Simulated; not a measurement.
# Stack of honeycomb ZnO under Hf2CO2 MXene, shifted by a third of the diagonal in a perpendicular field, part 2 of 2

What dipole does a perpendicular field induce in the stack of honeycomb ZnO under Hf2CO2 MXene, shifted by a third of the diagonal, and does the gap follow? A positive field points along +c.

Plane-wave DFT, PBE-D3(BJ), built-in PAW.

So far. Step 2 (Relaxing the slab): The lattice constant a goes from 3.289 to 3.261 Å.

## (3) Atoms held, field 0, start network

A sawtooth potential applies the field, turning back in the middle of the vacuum. With the dipole correction the typed value is the field outside the slab. The induced dipole is small, so the SCF threshold is tight.

The cell differs from the one that the last finished run ended in (c 46.753 → 25.928 Å).

input.yaml

```yaml
crystal:
  lattice:
    - [3.2613589856, 0.0, 0.0]
    - [-1.6306794928, 2.8244197324, 0.0]
    - [0.0, 0.0, 25.9281198658]
  atoms:
    - { symbol: O, position: [0.6666666667, 0.3333333333, 0.3471134832] }
    - { symbol: Zn, position: [0.3333333333, 0.6666666667, 0.3477333708] }
    - { symbol: O, position: [0.6666666667, 0.3333333333, 0.4745139883] }
    - { symbol: Hf, position: [0.0, 0.0, 0.510606388] }
    - { symbol: C, position: [0.3333333333, 0.6666666667, 0.5636463024] }
    - { symbol: Hf, position: [0.6666666667, 0.3333333333, 0.6166978947] }
    - { symbol: O, position: [0.0, 0.0, 0.6528865168] }
kpoints:
  mp_grid: { grid: [18, 18, 1] }
  band_path:
    path: [[0, 0, 0], [0.5, 0, 0], [0.33333333, 0.33333333, 0], [0, 0, 0]]
    npoints: 16
hamiltonian:
  xc: pbe
  dispersion: d3bj
scf:
  occupations: { method: fermi_dirac, width: 0.02585 }
  convergence: { dr2_threshold: 1.0e-10 }
efield:
  axis: 3
  dipole_correction: true
  ramp_position: 0.97
  ramp_width: 0.06
  amplitude: 0
output:
  dos: { projected: true, e_range: [-6, 5] }
  write_potential: true
  write_density: true
  volumetric_format: npy
  elf: true
```

On the command line:

```bash
> dft run input.yaml --threads 2 --pin off --max-ram 3072MiB --backend cpu --events-out ev --progress --plain --runs-dir out
```

Numbers of over 12 decimals in the logs are rounded to 6 here.

The log of the run:

```text
[...]
Crystal: 7 atoms, lattice volume = 238.835 Å³
Basis set: ecut = 420 eV, 4743 PW (Γ)
Bands: 52, of which v1, the nominal top of the filled ones, is band 43 counted from 1 (42 counted from 0)
Symmetry: 6 space group operations
[...]
k-points: 37 of 324 (time reversal used)
[...]
SCF iter   1: F=—  HF=-36722.562971 eV  |F-HF|=—  |Δ(HF+E_count)|=         —  Δρ=3.51e-3  dr2=9.75e-2  ethr=1.77e-3  p=-0.069 e·Å  D=-5.25e-2 V/Å  ΔV_dip=1.36 eV  dr2_dipole=3.56e-2  V_vac-E_F(+/−)=5.30/3.94 eV  ⟨swp⟩=7.6  Hψ=7909  notcnv=0  defer=4
efield: sawtooth ramp at fractional position 0.9700 (set: `efield.ramp_position`, or a place that a band, a saddle search or an elastic batch's reference lends), width 0.0600; the density the first Hamiltonian is built on has a dipole p = -0.069 e·Å; the dipole correction subtracts the counter field D = -5.25e-2 V/Å, which shifts the + side's vacuum level by +1.36 eV against the − side's; the planar-averaged density in the ramp window peaks in size at 1.0e-5 e/Å³
[...]
SCF iter   2: F=—  HF=-36722.553818 eV  |F-HF|=—  |Δ(HF+E_count)|=   9.15e-3  Δρ=2.88e-3  dr2=6.50e-2  ethr=1.13e-4  p=-0.012 e·Å  D=-8.86e-3 V/Å  ΔV_dip=0.23 eV  dr2_dipole=3.34e-3  V_vac-E_F(+/−)=4.85/4.62 eV  ⟨swp⟩=3.7  Hψ=3336  notcnv=0  defer=120
[...]
SCF iter  13: F=-36722.543972 eV  HF=-36722.543972 eV  |F-HF|=1.96e-10  |Δ(HF+E_count)|=  1.46e-11  Δρ=8.86e-8  dr2=3.59e-11  ethr=1.00e-12  p=0.005 e·Å  D=3.95e-3 V/Å  ΔV_dip=-0.10 eV  dr2_dipole=4.54e-12  V_vac-E_F(+/−)=4.75/4.86 eV  ⟨swp⟩=14.6  Hψ=7106  notcnv=0
SCF 1 converged in 13 iterations: F = -36722.543972 eV  dr2 = 3.59e-11
[...]
NSCF: frozen V_eff on 49 k-points
efield: sawtooth ramp at fractional position 0.9700 (kept from the solve that this one continues, or follows in the run), width 0.0600; the density the first Hamiltonian is built on has a dipole p = 0.005 e·Å; the dipole correction subtracts the counter field D = 3.95e-3 V/Å, which shifts the + side's vacuum level by -0.10 eV against the − side's; the planar-averaged density in the ramp window peaks in size at 2.8e-6 e/Å³
[...]
SCF converged after 13 iterations
Free energy (F): -36722.543972 eV
[...]
Internal energy: -36722.543972 eV  (E = F + TS)
E sigma→0 (E₀):  -36722.543972 eV
Entropy (-TS):   -0.000000 eV (-0.000 meV/atom)
Fermi energy:    2.234209 eV
Dipole field:    D = 0.003943 V/Å  (p = 0.005204 e·Å, saw-weighted, corrected)
Work function:   Φ+ = 4.7528 eV   Φ− = 4.8550 eV
Levels:          The Fermi level and band energies are counted from a zero that moves with the ramp; work functions are not
[...]
--- Band table (eV; the first three rows and the last of 37) ---
  k-point 0: bands = [... 39 lower, 1.6130, 1.6130, 1.8936, 1.8936, 3.6001, 3.8752, 3.8752, 4.2397, ... 5 higher]
  k-point 1: bands = [... 39 lower, 1.3205, 1.4882, 1.6997, 1.8386, 3.7770, 3.8915, 4.0297, 4.2844, ... 5 higher]
  k-point 2: bands = [... 39 lower, 0.6892, 1.2070, 1.2577, 1.6806, 3.6843, 4.1943, 4.3850, 4.5468, ... 5 higher]
  k-point 36: bands = [... 39 lower, -0.8717, -0.8305, -0.8280, 1.1335, 4.2124, 5.1867, 5.2194, 6.1336, ... 5 higher]
```

Wall time 90 s (2 threads of Intel Xeon at 2.50GHz (Skylake/Cascade Lake), shared host); peak memory 0.83 GiB; 2.9 min of CPU time.

In the SCF lines HF is the Harris–Foulkes energy and dr2 the Hartree energy of the density residual, in eV; the loop may stop once dr2 is under the threshold and the program's other checks hold. Hψ counts applications of the Hamiltonian.

This step gave:

```yaml
dipole_along_the_normal: 0.005204 e·Å
gap_along_the_path: 0.6975 eV
smallest_direct_gap_along_the_path: 1.645 eV
step_between_the_vacuum_levels: -0.1021 eV
ionisation_energy_upper_face: 5.093 eV
electron_affinity_upper_face: 4.396 eV
ionisation_energy_lower_face: 5.196 eV
gap_the_smaller_of_path_and_mesh: 0.6975 eV
```

Running mean over a fixed 2.7 Å (it still follows the layers) of the planar mean; the ramp of the sawtooth is left out. Electron's electrostatic potential energy less the Fermi level against z:

| z (Å) | electron's electrostatic potential energy less the Fermi level (eV) |
| --- | --- |
| 3.5 | 4.86 |
| 4.0 | 4.85 |
| 4.5 | 4.85 |
| 5.0 | 4.85 |
| 5.5 | 4.85 |
| 6.0 | 4.82 |
| 6.5 | 4.70 |
| 7.0 | 4.10 |
| 7.5 | 1.74 |
| 8.0 | -1.42 |
| 8.5 | -2.92 |
| 9.0 | -3.17 |
| 9.5 | -3.02 |
| 10.0 | -1.72 |
| 10.5 | 0.863 |
| 11.0 | 1.30 |
| 11.5 | -1.19 |
| 12.0 | -4.40 |
| 12.5 | -7.27 |
| 13.0 | -9.14 |
| 13.5 | -10.2 |
| 14.0 | -9.59 |
| 14.5 | -9.20 |
| 15.0 | -9.30 |
| 15.5 | -10.0 |
| 16.0 | -9.81 |
| 16.5 | -8.17 |
| 17.0 | -5.79 |
| 17.5 | -2.52 |
| 18.0 | 0.803 |
| 18.5 | 3.40 |
| 19.0 | 4.53 |
| 19.5 | 4.71 |
| 20.0 | 4.74 |
| 20.5 | 4.75 |
| 21.0 | 4.75 |
| 21.5 | 4.75 |
| 22.0 | 4.75 |
| 22.5 | 4.75 |

The density of states has structure finer than the step of the table below, so its rows give means over 0.25 eV, whole bins alone (the curve runs from -6 to 2.35 eV). Peaks (eV: height): -5.700: 23.5, -5.640: 25.0, -5.370: 13.9, -5.200: 34.0, -5.150: 24.1, -5.090: 22.8, -4.980: 25.7.

The density of states by energy, zero at the Fermi level of the run, which the smearing sets inside the gap; means over each step:

| energy (eV) | density of states (states/eV a cell) |
| --- | --- |
| -5.75 | 11.2 |
| -5.50 | 10.2 |
| -5.25 | 15.9 |
| -5.00 | 15.8 |
| -4.75 | 6.37 |
| -4.50 | 9.30 |
| -4.25 | 1.18 |
| -4.00 | 1.77 |
| -3.75 | 1.66 |
| -3.50 | 2.86 |
| -3.25 | 4.09 |
| -3.00 | 3.51 |
| -2.75 | 3.44 |
| -2.50 | 3.53 |
| -2.25 | 6.13 |
| -2.00 | 5.45 |
| -1.75 | 4.63 |
| -1.50 | 3.65 |
| -1.25 | 4.19 |
| -1.00 | 1.22 |
| -0.75 | 0.828 |
| -0.50 | 0.527 |
| -0.25 | 0.0397 |
| 0.00 | 0 |
| 0.25 | 0.0215 |
| 0.50 | 0.871 |
| 0.75 | 1.12 |
| 1.00 | 1.42 |
| 1.25 | 2.10 |
| 1.50 | 1.61 |
| 1.75 | 1.13 |
| 2.00 | 0.887 |

Projected DOS per atom over height of the atomic layer and energy from the Fermi level. Layers: ZnO O Hf C Hf O from below.

Values in states/eV, 22 rows by 6 columns, each cell a mean:
```
0.09 0.05 0.30 0.06 0.29 0.05
0.06 0.05 0.39 0.05 0.38 0.05
0.04 0.12 0.71 0.12 0.70 0.12
0.00 0.14 0.55 0.09 0.55 0.14
0.00 0.13 0.36 0.05 0.36 0.13
0.00 0.02 0.06 0.00 0.06 0.02
0.00 0.00 0.00 0.00 0.00 0.00
0.22 0.00 0.00 0.01 0.00 0.00
0.31 0.03 0.03 0.18 0.03 0.03
1.46 0.06 0.07 0.27 0.07 0.05
1.06 0.29 0.21 0.93 0.22 0.27
0.86 0.46 0.45 1.87 0.44 0.47
0.91 0.32 0.36 1.32 0.35 0.32
0.75 0.20 0.29 0.88 0.28 0.22
0.51 0.45 0.45 1.12 0.45 0.46
0.52 0.23 0.25 0.67 0.25 0.24
0.75 0.01 0.01 0.03 0.01 0.01
0.34 1.04 0.15 0.12 0.16 1.16
0.27 2.54 0.62 0.46 0.66 2.64
4.43 2.88 0.98 0.53 0.96 2.80
2.60 1.67 0.68 0.22 0.71 1.73
2.28 1.36 0.62 0.20 0.60 1.29
```
Columns: height of the atomic layer (Å) from 9.01 to 16.9 (not evenly spaced); rows upwards: energy from the Fermi level (eV) from -5.96 to 2.32.

The electronic bands at the labelled points (eV, zero at the Fermi level of the run, which the smearing sets inside the gap):

| point | band 40 | band 41 | band 42 | band 43 | band 44 | band 45 | band 46 | band 47 |
| --- | --- | --- | --- | --- | --- | --- | --- | --- |
| Γ | -0.62 | -0.62 | -0.34 | -0.34 | 1.37 | 1.64 | 1.64 | 2.01 |
| halfway | -2.10 | -1.78 | -1.67 | -1.26 | 0.87 | 2.89 | 3.05 | 3.30 |
| M | -2.25 | -2.12 | -1.77 | -1.29 | 0.36 | 2.91 | 4.06 | 4.20 |
| halfway | -2.97 | -2.71 | -2.36 | -1.20 | 1.28 | 3.09 | 3.39 | 3.89 |
| K | -3.11 | -3.06 | -3.06 | -1.10 | 1.98 | 2.95 | 2.99 | 3.90 |
| halfway | -2.37 | -1.92 | -1.83 | -1.74 | 1.36 | 2.47 | 3.40 | 3.50 |
| Γ | -0.62 | -0.62 | -0.34 | -0.34 | 1.37 | 1.64 | 1.64 | 2.01 |

Electrostatic potential energy in the ca plane at fractional y = 0.333, with atoms of O and Hf within 0.2 Å of it. With pseudopotentials it is smooth inside the atoms' cores, unlike the true potential.

Ten even steps from '0' (-38 eV) to '9' (8 eV), each cell a mean:
```
99999999999999999999987899999987777888863235
99999999999999999999820499999820278898730002
99999999999999999999600189999600078998620101
99999999999999999999831499999831388898730002
99999999999999999999987899999987777888864346
99999999999999999999987899999998755788887778
99999999999999999999877889999987645678888888
99999999999999999999988899999998766788887778
```
Columns run along c (16.0 Å, from fractional 0.04 to 0.66 of the cell; values clipped at the 3rd and 97th percentile), rows up along a (3.3 Å). Atoms in or near the plane, at fractional coordinates: O at (0.35, 0.67), O at (0.47, 0.67), Hf at (0.62, 0.67).

Valence density in the ca plane at fractional y = 0.333, with atoms of O and Hf within 0.2 Å of it. It is the smooth field of the valence electrons, not physical close to the nuclei.

Ten steps, logarithmic in the rise over the least value, from '0' (0 e/Å³) to '9' (29 e/Å³), each cell a mean:
```
00000000000000000000123210000123211111124542
00000000000000000001355420000255521000147885
00000000000000000001366531001366531000158996
00000000000000000001245420000245421001147874
00000000000000000000122210000122211111123442
00000000000000000000011100000001122111111111
00000000000000000000011100000000123222111111
00000000000000000000011100000001122111111111
```
Columns run along c (16.0 Å, from fractional 0.04 to 0.66 of the cell), rows up along a (3.3 Å). Atoms in or near the plane, at fractional coordinates: O at (0.35, 0.67), O at (0.47, 0.67), Hf at (0.62, 0.67).

ELF in the ca plane at fractional y = 0.333, with atoms of O and Hf within 0.2 Å of it. It is the smooth field of the valence electrons, not physical close to the nuclei.

Ten even steps from '0' (0.00) to '9' (0.84), each cell a mean:
```
00000000136776420037885211453256421210000000
00000001369989840069989621211699951000000000
00000001479759950169758831112899961000000000
00000001369989840059989621222699841000000000
00000000135665420036874212453245322210000000
00000000011222110002211222587411256531000000
00000000011111100000001332688622477641000000
00000000011221110002321222577311245531000000
```
Columns run along c (16.0 Å, from fractional 0.18 to 0.80 of the cell), rows up along a (3.3 Å). Atoms in or near the plane, at fractional coordinates: O at (0.35, 0.67), O at (0.47, 0.67), Hf at (0.62, 0.67).

The gap is 0.70 eV, with the valence edge 5.09 eV and the conduction edge 4.40 eV under the upper vacuum level. Spin-orbit coupling, left out in this run, matters for the bands of elements this heavy.

## (4) Single point, field 0.1 V/Å

input.yaml, as its differences from that of step 3:

```diff
@@ -27,7 +27,6 @@
   dipole_correction: true
-  ramp_position: 0.97
-  ramp_width: 0.06
-  amplitude: 0
+  ramp_position: 0.9426
+  ramp_width: 0.0997
+  amplitude: 0.1
 output:
-  dos: { projected: true, e_range: [-6, 5] }
   write_potential: true
@@ -35,2 +34 @@
   volumetric_format: npy
-  elf: true
```

The log of the run:

```text
[...]
Crystal: 7 atoms, lattice volume = 238.835 Å³
Basis set: ecut = 420 eV, 4743 PW (Γ)
Bands: 52, of which v1, the nominal top of the filled ones, is band 43 counted from 1 (42 counted from 0)
Symmetry: 6 space group operations
[...]
k-points: 37 of 324 (time reversal used)
[...]
k-point 0: bands = [... 39 lower, 1.6767, 1.6767, 1.7882, 1.7882, 3.4952, 3.9391, 3.9391, 4.3015, ... 5 higher]
  k-point 1: bands = [... 39 lower, 1.3839, 1.5520, 1.5949, 1.7331, 3.6780, 3.9511, 4.0936, 4.3443, ... 5 higher]
  k-point 2: bands = [... 39 lower, 0.7515, 1.1541, 1.2709, 1.5750, 3.7464, 4.1003, 4.4489, 4.6000, ... 5 higher]
  k-point 36: bands = [... 39 lower, -0.8077, -0.7738, -0.7563, 1.0283, 4.2763, 5.2341, 5.2999, 6.1974, ... 5 higher]
[key lines of the parts left out:]
SCF converged after 16 iterations
Free energy (F): -36722.546475 eV
Fermi energy:    2.213502 eV
Dipole field:    D = 0.033980 V/Å  (p = 0.044850 e·Å, saw-weighted, corrected)
```

The job ended after 1.8 min (2 threads; peak memory 0.81 GiB; 3.4 min of CPU time).

The dipole is 0.0449 e·Å, 0.0396 e·Å from its value without field, and the gap 0.867 eV.

## (5) Single point, field -0.1 V/Å

input.yaml, as its differences from that of step 4:

```diff
@@ -29,3 +29,3 @@
   ramp_width: 0.0997
-  amplitude: 0.1
+  amplitude: -0.1
 output:
```

The log of the run:

```text
[...]
Crystal: 7 atoms, lattice volume = 238.835 Å³
Basis set: ecut = 420 eV, 4743 PW (Γ)
Bands: 52, of which v1, the nominal top of the filled ones, is band 43 counted from 1 (42 counted from 0)
Symmetry: 6 space group operations
[...]
k-points: 37 of 324 (time reversal used)
[...]
k-point 0: bands = [... 39 lower, 1.5474, 1.5474, 1.9962, 1.9962, 3.6986, 3.8095, 3.8095, 4.1779, ... 5 higher]
  k-point 1: bands = [... 39 lower, 1.2551, 1.4225, 1.8020, 1.9412, 3.8078, 3.8890, 3.9640, 4.2268, ... 5 higher]
  k-point 2: bands = [... 39 lower, 0.6251, 1.1413, 1.3592, 1.7832, 3.6195, 4.2678, 4.3193, 4.5068, ... 5 higher]
  k-point 36: bands = [... 39 lower, -0.9373, -0.9010, -0.8887, 1.2357, 4.1467, 5.1372, 5.1373, 6.0683, ... 5 higher]
[key lines of the parts left out:]
SCF converged after 17 iterations
Free energy (F): -36722.545435 eV
Fermi energy:    2.252775 eV
Dipole field:    D = -0.026122 V/Å  (p = -0.034478 e·Å, saw-weighted, corrected)
```

The job ended after 1.8 min (2 threads; peak memory 0.81 GiB; 3.5 min of CPU time).

The dipole is -0.0345 e·Å, -0.0397 e·Å from its value without field, and the gap 0.529 eV.

## (6) Response, atoms held

This step: plane-wave DFT, PBE-D3(BJ), built-in PAW; response to a field along the normal, atoms held.

The dipoles give the slope, and the difference of two potentials shows where the field is screened.

Numbers from this step:

```yaml
equivalent_conductor_thickness_p_eps_0ae: 7.792 Å
distance_between_the_outer_atoms: 7.928 Å
```

Dipole of the cell against applied field:

| applied field (V/Å) | dipole of the cell (e·Å) |
| --- | --- |
| -0.1000 | -0.0345 |
| 0.0000 | 0.00520 |
| 0.1000 | 0.0449 |

Local field over the applied field, running mean. From the potentials at -0.1 and 0.1 V/Å; running mean over 2.8 Å. Local field over applied field against z:

| z (Å) | local field over applied field |
| --- | --- |
| 5 | 0.996 |
| 6 | 0.964 |
| 7 | 0.795 |
| 8 | 0.486 |
| 9 | 0.308 |
| 10 | 0.413 |
| 11 | 0.508 |
| 12 | 0.380 |
| 13 | 0.162 |
| 14 | 0.0707 |
| 15 | 0.0699 |
| 16 | 0.135 |
| 17 | 0.361 |
| 18 | 0.664 |
| 19 | 0.910 |
| 20 | 0.989 |
| 21 | 0.999 |

The induced electron density oscillates, so the rows of the table below give means over windows of 1 Å about each position, cut where the curve ends. Its maxima inside the range that stand out by 2 % of the span (Å: e/Å³ per V/Å): 8.1: 0.00409, 9.2: 5.9e-4, 11.7: 0.00319, 12.5: 0.00171, 14.0: 6.7e-4, 16.0: 1.1e-4, 17.0: -0.00137. Its minima: 8.8: -4.6e-4, 9.8: -0.00384, 12.2: 0.00125, 13.3: -1.3e-4, 15.3: -7.1e-4, 16.7: -0.00184, 17.6: -0.00355.

Electrons, planar mean, per unit field. Induced electron density against z; means over each step:

z (Å), induced electron density (e/Å³ per V/Å) and a bar from the least value:
```
        5    0.00002 ##############
        6    0.00016 ###############
        7    0.00112 ###################
        8    0.00341 ##############################
        9    0.00008 ###############
       10   -0.00306 
       11    0.00065 #################
       12    0.00217 ########################
       13    0.00041 ################
       14    0.00037 ################
       15   -0.00033 #############
       16   -0.00018 #############
       17   -0.00191 #####
       18   -0.00245 ###
       19   -0.00043 ############
       20   -0.00004 ##############
       21    0.00000 ##############
```

The smaller of the gaps on the path and on the k-mesh, counted as 0 under 0.03 eV. Gap against applied field:

| applied field (V/Å) | gap (eV) |
| --- | --- |
| -0.1000 | 0.529 |
| 0.0000 | 0.698 |
| 0.1000 | 0.867 |

By hand: between -0.1 and 0.1 V/Å the dipole changes by 0.07933 e·Å, a slope of 0.3966 e·Å²/V. A perfect conductor of thickness t has p = ε₀AEt, so t = 180.95 × 0.3966 / 9.211 = 7.79 Å (e/ε₀ = 180.95 V·Å, A in Å²).

The induced dipole is that of a conductor 7.79 Å thick.

## (7) Summary of results

* gap without field: 0.697 eV
* ionisation energy, upper face: 5.09 eV
* electron affinity, upper face: 4.40 eV
* step between the vacuum levels: -0.102 eV
* equivalent conductor thickness, atoms held: 7.79 Å

In words: The induced dipole equals that of a perfect conductor 7.79 Å thick, while the outer atoms lie 7.93 Å apart; an out-of-plane ε follows only once a thickness t is chosen, by 1 − 1/ε = 7.79 Å / t. The two faces differ: the vacuum level above lies 0.10 eV lower than the one below. The gap goes from 0.70 eV to 0.53 eV at -0.1 V/Å. With the field reversed the gap is 0.87 eV at 0.1 V/Å. Semilocal functionals give gaps that are too small, and excitons are not included. Spin-orbit coupling is left out, which matters for the bands of elements this heavy. The MXene's terminations sit over the metal atoms of its far layer; the site over carbon or nitrogen, which some compounds prefer, was not run.

[Logs are printed without paths, hosts, clocks, repeated set-up lines and the standing remarks that a program may print on its own settings, such as how far it seeks lower states.]

[Hosts, paths, dates, database ids (printed as entryN), source tags and the programs' standing remarks are cut or masked in the printed files.]

[Maps of the electrostatic potential energy from the program leave out the sawtooth potential of an applied field or a dipole correction, so their vacuum need not be flat; planar profiles and work functions include it.]
